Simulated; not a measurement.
# H on K(100): change of the work function, part 4 of 5

Wanted: Δφ(θ) for H/K(100), starting from the hollow site.

Plane-wave DFT, LDA, built-in PAW (the session's first sound run).

So far, work function, upper face (eV): step 2 (the clean slab) 2.37; step 3 (46 atoms, coverage 0.111 ML, cell 3x3) 2.32; step 4 (21 atoms, coverage 0.25 ML, cell 2x2) 2.27.

### 5. The covered slab, k-mesh 3×3×1, coverage 0.5 ML

System of this step: K10H (H/K(100)). The cell holds 22 atoms: 20 K and 2 H. Its edges and angles: a = 10.460 Å, b = 10.460 Å, c = 28.219 Å, α = 90.0°, β = 90.0°, γ = 90.0°. Vacuum lies along c.

Another coverage, to see how the dipoles act on each other as their distance changes.

Contents of input.yaml:

```yaml
crystal:
  lattice:
    - [10.46, 0.0, 0.0]
    - [0.0, 10.46, 0.0]
    - [0.0, 0.0, 28.2185753508]
  atoms:
    - { symbol: K, position: [0.0, 0.0, 0.318938851] }
    - { symbol: K, position: [0.25, 0.25, 0.4116083061] }
    - { symbol: K, position: [0.0, 0.0, 0.4945565594] }
    - { symbol: K, position: [0.25, 0.25, 0.5787788438] }
    - { symbol: K, position: [0.0, 0.0, 0.6633423239] }
    - { symbol: K, position: [0.0, 0.5, 0.318938851] }
    - { symbol: K, position: [0.25, 0.75, 0.4116083061] }
    - { symbol: K, position: [0.0, 0.5, 0.4945565594] }
    - { symbol: K, position: [0.25, 0.75, 0.5787788438] }
    - { symbol: K, position: [0.0, 0.5, 0.6633423239] }
    - { symbol: K, position: [0.5, 0.0, 0.318938851] }
    - { symbol: K, position: [0.75, 0.25, 0.4116083061] }
    - { symbol: K, position: [0.5, 0.0, 0.4945565594] }
    - { symbol: K, position: [0.75, 0.25, 0.5787788438] }
    - { symbol: K, position: [0.5, 0.0, 0.6633423239] }
    - { symbol: K, position: [0.5, 0.5, 0.318938851] }
    - { symbol: K, position: [0.75, 0.75, 0.4116083061] }
    - { symbol: K, position: [0.5, 0.5, 0.4945565594] }
    - { symbol: K, position: [0.75, 0.75, 0.5787788438] }
    - { symbol: K, position: [0.5, 0.5, 0.6633423239] }
    - { symbol: H, position: [0.25, 0.25, 0.681061149] }
    - { symbol: H, position: [0.75, 0.75, 0.681061149] }
kpoints:
  mp_grid: { grid: [3, 3, 1] }
hamiltonian:
  xc: lda
scf:
  occupations: { method: fermi_dirac, width: 0.1 }
  convergence: { dr2_threshold: 1.0e-08 }
efield:
  axis: 3
  dipole_correction: true
  ramp_position: 0.97
  ramp_width: 0.06
relax:
  f_tol: 0.02
  max_steps: 60
  constraints: [{ sites: [0, 1, 5, 6, 10, 11, 15, 16] }]
output:
  bader: true
  dos: { projected: true, e_range: [-8, 4] }
  write_potential: true
  write_density: true
  volumetric_format: npy
```

Run with:

```
> dft run input.yaml --threads 4 --pin off --max-ram 12288MiB --backend cpu --events-out ev --progress --plain --runs-dir out
```

Numbers of over 12 decimals in the logs are rounded to 6 here.

Log:

```text
[...]
Crystal: 22 atoms, lattice volume = 3087.439 Å³
Basis set: ecut = 420 eV, 60427 PW (Γ)
Bands: 113, of which v1, the nominal top of the filled ones, is band 91 counted from 1 (90 counted from 0)
Symmetry: 16 space group operations
[...]
k-points: 3 of 9
[...]
2      K     -0.0709     0.0000
     3      K      0.4821     0.0000
     4      K      0.4080     0.0000
     5      K     -0.0455     0.0000
     6      K     -0.0093     0.0000
     7      K     -0.0709     0.0000
[...]
18      K      0.4821     0.0000
    19      K      0.4080     0.0000
    20      H     -0.8481     0.0000
    21      H     -0.8481     0.0000
  estimated error of the sums over rays = 6.7e-4 e
[key lines of the parts left out:]
SCF converged after 9 iterations
Free energy (F): -29953.483794 eV
Fermi energy:    -0.445396 eV
Dipole field:    D = 0.002529 V/Å  (p = 0.043143 e·Å, saw-weighted, corrected)
Work function:   Φ+ = 2.3042 eV   Φ− = 2.3755 eV
```

It took 2.1 min on 4 threads of Arm Neoverse V1, shared host; peak memory 4.6 GiB; 8.2 min of CPU time.

Step by step:

| step | energy less that of the first step (eV) | largest force component (eV/Å) |
| --- | --- | --- |
| 1 | 0.0000 | 0.3580 |
| 2 | -0.0824 | 0.2783 |
| 3 | -0.1708 | 0.0112 |

Forces are held to the 16 operations that the run works with; a distortion that breaks them can't arise in this run.

The atoms that moved most (Å):

| atom | dx | dy | dz | length |
| --- | --- | --- | --- | --- |
| H21 | 0.000 | 0.000 | -0.307 | 0.307 |
| H22 | 0.000 | 0.000 | -0.307 | 0.307 |
| K4 | 0.000 | 0.000 | 0.093 | 0.093 |
| K19 | 0.000 | 0.000 | 0.093 | 0.093 |
| K20 | 0.000 | 0.000 | 0.067 | 0.067 |
| K5 | 0.000 | 0.000 | 0.067 | 0.067 |
| K15 | 0.000 | 0.000 | 0.067 | 0.067 |
| K10 | 0.000 | 0.000 | 0.067 | 0.067 |

The relaxed structure:

```xyz
22
Lattice="10.4600 0.0000 0.0000 0.0000 10.4600 0.0000 0.0000 0.0000 28.2186" Properties=species:S:1:pos:R:3
K     0.0000    0.0000    9.0000
K     2.6150    2.6150   11.6150
K     0.0000    0.0000   13.9630
K     2.6150    2.6150   16.4255
K     0.0000    0.0000   18.7852
K     0.0000    5.2300    9.0000
K     2.6150    7.8450   11.6150
K     0.0000    5.2300   13.9630
K     2.6150    7.8450   16.3367
K     0.0000    5.2300   18.7852
K     5.2300    0.0000    9.0000
K     7.8450    2.6150   11.6150
K     5.2300    0.0000   13.9630
K     7.8450    2.6150   16.3367
K     5.2300    0.0000   18.7852
K     5.2300    5.2300    9.0000
K     7.8450    7.8450   11.6150
K     5.2300    5.2300   13.9630
K     7.8450    7.8450   16.4255
K     5.2300    5.2300   18.7852
H     2.6150    2.6150   18.9116
H     7.8450    7.8450   18.9116
```

The density of states has structure finer than the step of the table below, so its rows give means over 0.2 eV, whole bins alone (the curve runs from -8 to 1.35 eV). Peaks (eV: height): -2.05: 49.2, -1.32: 22.7, -0.39: 43.3, 0.03: 103, 0.48: 55.7, 0.69: 31.9, 1.23: 55.9.

The density of states by energy, zero at the Fermi level; means over each step:

| energy (eV) | density of states (states/eV a cell) |
| --- | --- |
| -2.6 | 0 |
| -2.4 | 1.11 |
| -2.2 | 7.62 |
| -2.0 | 10.3 |
| -1.8 | 5.92 |
| -1.6 | 2.72 |
| -1.4 | 3.92 |
| -1.2 | 6.80 |
| -1.0 | 7.69 |
| -0.8 | 7.55 |
| -0.6 | 12.6 |
| -0.4 | 15.9 |
| -0.2 | 6.77 |
| 0.0 | 28.6 |
| 0.2 | 8.06 |
| 0.4 | 26.6 |
| 0.6 | 17.4 |
| 0.8 | 26.1 |
| 1.0 | 14.1 |
| 1.2 | 29.4 |

The relaxation took 3 steps and lowered the energy by 0.17 eV; the largest force on the free atoms ends at 0.011 eV/Å.

The covered face has 2.30 eV, -0.07 eV against the clean one; the bare back face has moved by +0.01 eV, a measure of how thin the slab is. The added atoms end 0.1 Å over the highest substrate atom on average, so this is no overlayer any more.

### 6. Adsorbate added, k-mesh 6×6×1, coverage 1 ML

System of this step: K5H (H/K(100)). The cell holds 6 atoms: 5 K and 1 H. Its edges and angles: a = 5.230 Å, b = 5.230 Å, c = 28.219 Å, α = 90.0°, β = 90.0°, γ = 90.0°. Vacuum lies along c.

Another coverage, to see how the dipoles act on each other as their distance changes.

input.yaml, the sections that differ from step 5:

```yaml
crystal:
  lattice:
    - [5.23, 0.0, 0.0]
    - [0.0, 5.23, 0.0]
    - [0.0, 0.0, 28.2185753508]
  atoms:
    - { symbol: K, position: [0.0, 0.0, 0.318938851] }
    - { symbol: K, position: [0.5, 0.5, 0.4116083061] }
    - { symbol: K, position: [0.0, 0.0, 0.4945565594] }
    - { symbol: K, position: [0.5, 0.5, 0.5787788438] }
    - { symbol: K, position: [0.0, 0.0, 0.6633423239] }
    - { symbol: H, position: [0.5, 0.5, 0.681061149] }
kpoints:
  mp_grid: { grid: [6, 6, 1] }
relax:
  f_tol: 0.02
  max_steps: 60
  constraints: [{ sites: [0, 1] }]
output:
  bader: true
  write_potential: true
  write_density: true
  volumetric_format: npy
# hamiltonian, scf, efield: as in step 5
```

Log:

```text
[...]
Crystal: 6 atoms, lattice volume = 771.860 Å³
Basis set: ecut = 420 eV, 15151 PW (Γ)
Bands: 29, of which v1, the nominal top of the filled ones, is band 23 counted from 1 (22 counted from 0)
Symmetry: 8 space group operations
[...]
k-points: 10 of 36
[...]
- { symbol: K, position: [0, 0.0, 0.667837] }
    - { symbol: H, position: [0.5, 0.5, 0.670749] }
--- Bader charges: 6 sites ---
  site symbol  charge [e]  shift [e]
     0      K     -0.0451     0.0000
     1      K      0.0156     0.0000
     2      K     -0.2738     0.0000
     3      K      0.4303     0.0000
     4      K      0.6996     0.0000
     5      H     -0.8264     0.0000
  estimated error of the sums over rays = 2.1e-4 e
[key lines of the parts left out:]
SCF converged after 7 iterations
Free energy (F): -7496.000120 eV
Fermi energy:    -0.423809 eV
Dipole field:    D = 0.004490 V/Å  (p = 0.019152 e·Å, saw-weighted, corrected)
Work function:   Φ+ = 2.2365 eV   Φ− = 2.3632 eV
```

Elapsed: 28 s, on 4 threads; peak memory 0.86 GiB; 1.8 min of CPU time.

Step by step:

| step | energy less that of the first step (eV) | largest force component (eV/Å) |
| --- | --- | --- |
| 1 | 0.0000 | 0.4750 |
| 2 | -0.0788 | 0.2299 |
| 3 | -0.0995 | 0.0689 |
| 4 | -0.1017 | 0.0307 |
| 5 | -0.1026 | 0.0057 |

The run keeps the 8 symmetry operations that it works with, so distortions that break them were not tested.

The atoms that moved most (Å):

| atom | dx | dy | dz | length |
| --- | --- | --- | --- | --- |
| H6 | 0.000 | 0.000 | -0.291 | 0.291 |
| K5 | 0.000 | 0.000 | 0.127 | 0.127 |
| K4 | 0.000 | 0.000 | 0.063 | 0.063 |

The relaxed structure:

```xyz
6
Lattice="5.2300 0.0000 0.0000 0.0000 5.2300 0.0000 0.0000 0.0000 28.2186" Properties=species:S:1:pos:R:3
K     0.0000    0.0000    9.0000
K     2.6150    2.6150   11.6150
K     0.0000    0.0000   13.9575
K     2.6150    2.6150   16.3955
K     0.0000    0.0000   18.8454
H     2.6150    2.6150   18.9276
```

The relaxation took 5 steps and lowered the energy by 0.10 eV; the largest force on the free atoms ends at 0.0057 eV/Å.

The covered face has 2.24 eV, -0.14 eV against the clean one; the bare back face has moved by -0.00 eV, a measure of how thin the slab is. The added atoms end 0.1 Å over the highest substrate atom on average, so this is no overlayer any more.

### 7. Work function against coverage

This step: plane-wave DFT, LDA, built-in PAW; work function against coverage.

The runs are now put side by side.

This step gave:

```yaml
work_function_of_the_clean_face: 2.374 eV
largest_change_of_the_work_function: -0.1374 eV
```

Table of work function of the covered face by coverage:

| coverage (adsorbates/nm²) | work function of the covered face (eV) |
| --- | --- |
| 0.00 | 2.37 |
| 0.41 | 2.32 |
| 0.91 | 2.27 |
| 1.83 | 2.30 |
| 3.66 | 2.24 |

The dipole per adsorbate comes from the change of the cell's dipole. Coverage, by row:

| coverage (1/nm²) | coverage (ML) | work function (eV) | change (eV) | dipole per adsorbate, positive end outwards (debye) | mean height of the added atoms over the highest substrate atom (Å) |
| --- | --- | --- | --- | --- | --- |
| 0.4062 | 0.1111 | 2.322 | -0.05152 | 0.346 | -0.1856 |
| 0.914 | 0.25 | 2.265 | -0.1089 | 0.333 | -0.05518 |
| 1.828 | 0.5 | 2.304 | -0.06973 | 0.119 | 0.1264 |
| 3.656 | 1 | 2.237 | -0.1373 | 0.1 | 0.08217 |

### 8. The 0.25 ML cell at another level of theory, cutoff 420 eV, functional revpbe

This step: plane-wave DFT, revPBE, built-in PAW.

System of this step: K20H (H/K(100)). The cell holds 21 atoms: 20 K and 1 H. Its edges and angles: a = 10.460 Å, b = 10.460 Å, c = 28.219 Å, α = 90.0°, β = 90.0°, γ = 90.0°. Vacuum lies along c.

The geometry is kept and the functional is revPBE.

Contents of input.yaml:

```yaml
crystal:
  lattice:
    - [10.46, 0.0, 0.0]
    - [0.0, 10.46, 0.0]
    - [0.0, 0.0, 28.2185753508]
  atoms:
    - { symbol: K, position: [0.0, 0.0, 0.318938851] }
    - { symbol: K, position: [0.25, 0.25, 0.4116083061] }
    - { symbol: K, position: [-0.0104347191, -0.0104347191, 0.4965922535] }
    - { symbol: K, position: [0.25, 0.25, 0.5639900509] }
    - { symbol: K, position: [0.0546624878, 0.0546624878, 0.6610530435] }
    - { symbol: K, position: [0.0, 0.5, 0.318938851] }
    - { symbol: K, position: [0.25, 0.75, 0.4116083061] }
    - { symbol: K, position: [-0.0104347191, 0.5104347191, 0.4965922535] }
    - { symbol: K, position: [0.25, 0.75, 0.5815270905] }
    - { symbol: K, position: [0.0546624878, 0.4453375122, 0.6610530435] }
    - { symbol: K, position: [0.5, 0.0, 0.318938851] }
    - { symbol: K, position: [0.75, 0.25, 0.4116083061] }
    - { symbol: K, position: [0.5104347191, -0.0104347191, 0.4965922535] }
    - { symbol: K, position: [0.75, 0.25, 0.5815270905] }
    - { symbol: K, position: [0.4453375122, 0.0546624878, 0.6610530435] }
    - { symbol: K, position: [0.5, 0.5, 0.318938851] }
    - { symbol: K, position: [0.75, 0.75, 0.4116083061] }
    - { symbol: K, position: [0.5104347191, 0.5104347191, 0.4965922535] }
    - { symbol: K, position: [0.75, 0.75, 0.5982663477] }
    - { symbol: K, position: [0.4453375122, 0.4453375122, 0.6610530435] }
    - { symbol: H, position: [0.25, 0.25, 0.6590975148] }
kpoints:
  mp_grid: { grid: [3, 3, 1] }
hamiltonian:
  xc: revpbe
scf:
  occupations: { method: fermi_dirac, width: 0.1 }
  convergence: { dr2_threshold: 1.0e-08 }
efield:
  axis: 3
  dipole_correction: true
  ramp_position: 0.97
  ramp_width: 0.06
output:
  write_potential: true
  write_density: true
  volumetric_format: npy
```

Log:

```text
[...]
Crystal: 21 atoms, lattice volume = 3087.439 Å³
Basis set: ecut = 420 eV, 60427 PW (Γ)
Bands: 112, of which v1, the nominal top of the filled ones, is band 91 counted from 1 (90 counted from 0)
Symmetry: 8 space group operations
[...]
k-points: 3 of 9
[...]
SCF iter   1: F=—  HF=-30831.897896 eV  |F-HF|=—  |Δ(HF+E_count)|=         —  Δρ=1.16e-3  dr2=8.95e-1  ethr=1.77e-3  p=0.258 e·Å  D=1.51e-2 V/Å  ΔV_dip=-0.43 eV  dr2_dipole=5.52e-1  V_vac-E_F(+/−)=1.82/2.24 eV  ⟨swp⟩=15.3  Hψ=1831  notcnv=0
[...]
SCF iter  10: F=-30831.872959 eV  HF=-30831.872959 eV  |F-HF|=1.53e-10  |Δ(HF+E_count)|=   3.24e-9  Δρ=1.50e-7  dr2=4.07e-9  ethr=5.52e-12  p=0.076 e·Å  D=4.44e-3 V/Å  ΔV_dip=-0.13 eV  dr2_dipole=4.27e-10  V_vac-E_F(+/−)=2.03/2.16 eV  ⟨swp⟩=16.3  Hψ=1078  notcnv=0
SCF 1 converged in 10 iterations: F = -30831.872959 eV  dr2 = 4.07e-9
[...]
SCF converged after 10 iterations
Free energy (F): -30831.872959 eV
[...]
Internal energy: -30831.317771 eV  (E = F + TS)
E sigma→0 (E₀):  -30831.595365 eV
Entropy (-TS):   -0.555189 eV (-26.438 meV/atom)
Fermi energy:    -0.152450 eV
Dipole field:    D = 0.004436 V/Å  (p = 0.075695 e·Å, saw-weighted, corrected)
Work function:   Φ+ = 2.0336 eV   Φ− = 2.1588 eV
[...]
--- Band table (eV) ---
  k-point 0: bands = [... 87 lower, -0.6689, -0.2988, -0.2988, -0.2536, -0.0892, 0.0407, 0.3385, 0.3385, ... 17 higher]
  k-point 1: bands = [... 87 lower, -0.5569, -0.2343, -0.2287, -0.1489, -0.1326, 0.0229, 0.1486, 0.2089, ... 17 higher]
  k-point 2: bands = [... 87 lower, -0.7280, -0.5024, -0.3071, -0.1234, 0.0322, 0.2757, 0.3256, 0.3299, ... 17 higher]
```

Elapsed: 50 s, on 4 threads; peak memory 4.4 GiB.

In the SCF lines HF is the Harris–Foulkes energy and dr2 the Hartree energy of the density residual, in eV; the loop may stop once dr2 is under the threshold and the program's other checks hold. Hψ counts applications of the Hamiltonian.

This step gave:

* energy at zero smearing: -30831.5954 eV
* work function, upper face: 2.034 eV
* work function, lower face: 2.159 eV
* dipole along the normal: 0.07570 e·Å
* step between the vacuum levels: -0.1252 eV

The work function comes to 2.03 eV, -0.23 eV from the first level.

### 9. The 0.25 ML cell at another level of theory, cutoff 500 eV, functional r2SCAN

This step: plane-wave DFT, r2SCAN, built-in PAW.

The geometry is kept and the functional is r2SCAN; other changes against the main runs: cutoff 420 → 500.

Edit input.yaml of step 8 so:

```diff
@@ -30,3 +30,3 @@
 hamiltonian:
-  xc: revpbe
+  xc: r2scan
 scf:
```

Log:

```text
[...]
Crystal: 21 atoms, lattice volume = 3087.439 Å³
Basis set: ecut = 500 eV, 78223 PW (Γ), exchange–correlation on 320×320×864 points (64 copies of the dense FFT grid, shifted against one another)
Bands: 112, of which v1, the nominal top of the filled ones, is band 91 counted from 1 (90 counted from 0)
Symmetry: 8 space group operations
[...]
k-points: 3 of 9
[...]
SCF iter   1: F=—  HF=-30863.744838 eV  |F-HF|=—  |Δ(HF+E_count)|=         —  Δρ=1.73e-3  dr2=6.55e-1  dr2_τ=4.23e-3  ethr=1.77e-3  p=0.258 e·Å  D=1.51e-2 V/Å  ΔV_dip=-0.43 eV  dr2_dipole=4.13e-1  V_vac-E_F(+/−)=1.86/2.28 eV  ⟨swp⟩=16.3  Hψ=1933  notcnv=0
[...]
SCF iter  10: F=-30863.778809 eV  HF=-30863.778809 eV  |F-HF|=8.81e-9  |Δ(HF+E_count)|=   1.86e-9  Δρ=1.76e-7  dr2=7.57e-9  dr2_τ=6.95e-11  ethr=5.52e-12  p=0.076 e·Å  D=4.47e-3 V/Å  ΔV_dip=-0.13 eV  dr2_dipole=4.28e-9  V_vac-E_F(+/−)=2.08/2.21 eV  ⟨swp⟩=14.0  Hψ=1316  notcnv=0
SCF 1 converged in 10 iterations: F = -30863.778809 eV  dr2 = 7.57e-9
[...]
SCF converged after 10 iterations
Free energy (F): -30863.778809 eV
[...]
Internal energy: -30863.248679 eV  (E = F + TS)
E sigma→0 (E₀):  -30863.513744 eV
Entropy (-TS):   -0.530130 eV (-25.244 meV/atom)
Fermi energy:    -0.196531 eV
Dipole field:    D = 0.004445 V/Å  (p = 0.075840 e·Å, saw-weighted, corrected)
Work function:   Φ+ = 2.0828 eV   Φ− = 2.2082 eV
[...]
--- Band table (eV) ---
  k-point 0: bands = [... 87 lower, -0.7533, -0.3425, -0.3425, -0.3137, -0.1390, -0.0105, 0.4064, 0.4064, ... 17 higher]
  k-point 1: bands = [... 87 lower, -0.6333, -0.2831, -0.2714, -0.1945, -0.1730, -0.0168, 0.1024, 0.1804, ... 17 higher]
  k-point 2: bands = [... 87 lower, -0.8169, -0.5763, -0.3665, -0.1650, 0.0124, 0.2371, 0.3003, 0.3243, ... 17 higher]
```

Run time: 1.9 min. Hardware: 4 threads; peak memory 9.3 GiB.

This step gave:

- energy at zero smearing: -30863.5137 eV
- work function, upper face: 2.083 eV
- work function, lower face: 2.208 eV
- dipole along the normal: 0.07584 e·Å
- step between the vacuum levels: -0.1254 eV

The work function comes to 2.08 eV, -0.18 eV from the first level.

### 10. The 0.25 ML cell at another level of theory, cutoff 690 eV, functional PBE

This step: plane-wave DFT, PBE, JTH PAW.

The geometry is kept and the functional is PBE; other changes against the main runs: JTH PAW files and cutoff 420 → 690.

Edit input.yaml of step 9 so:

```diff
@@ -30,3 +30,4 @@
 hamiltonian:
-  xc: r2scan
+  xc: pbe
+  pseudopotentials: { kind: paw, source: jth }
 scf:
```

Log:

```text
[...]
Work function:   Φ+ = 2.1245 eV   Φ− = 2.2425 eV
[...]
--- Band table (eV) ---
  k-point 0: bands = [... 87 lower, -0.7584, -0.3973, -0.3973, -0.3409, -0.1774, -0.0418, 0.2208, 0.2208, ... 17 higher]
  k-point 1: bands = [... 87 lower, -0.6469, -0.3250, -0.3250, -0.2409, -0.2270, -0.0648, 0.0667, 0.1221, ... 17 higher]
  k-point 2: bands = [... 87 lower, -0.8188, -0.5913, -0.3960, -0.2133, -0.0624, 0.1957, 0.2347, 0.2413, ... 17 higher]
[key lines of the parts left out:]
SCF converged after 12 iterations
Free energy (F): -30765.764270 eV
Fermi energy:    -0.243943 eV
Dipole field:    D = 0.004183 V/Å  (p = 0.071366 e·Å, saw-weighted, corrected)
```

It took 2.2 min on 4 threads; peak memory 9.9 GiB.

The work function comes to 2.12 eV, -0.14 eV from the first level.

### 11. Side by side

Times are for 4 threads of Arm Neoverse V1, shared host. The runs compared:

| no. | functional | work function, upper face (eV) | dipole along the normal (e·Å) | time | memory (GiB) |
| --- | --- | --- | --- | --- | --- |
| 1 | revpbe | 2.034 | 0.07570 | 50 s | 4.4 |
| 2 | r2scan | 2.083 | 0.07584 | 1.9 min | 9.3 |
| 3 | pbe | 2.125 | 0.07137 | 2.2 min | 9.9 |

[end of part 4 of 5]

[Logs are printed without paths, hosts, clocks, repeated set-up lines and the standing remarks that a program may print on its own settings, such as how far it seeks lower states.]

[Hosts, paths, dates, database ids (printed as entryN), source tags and the programs' standing remarks are cut or masked in the printed files.]

[Maps of the electrostatic potential energy from the program leave out the sawtooth potential of an applied field or a dipole correction, so their vacuum need not be flat; planar profiles and work functions include it.]

[The density of states shown here was stored with 400 of the rows of the run's finer table, so its peaks can read low, often by over a quarter, or be missed, and its means over a window can be off by a tenth or more.]
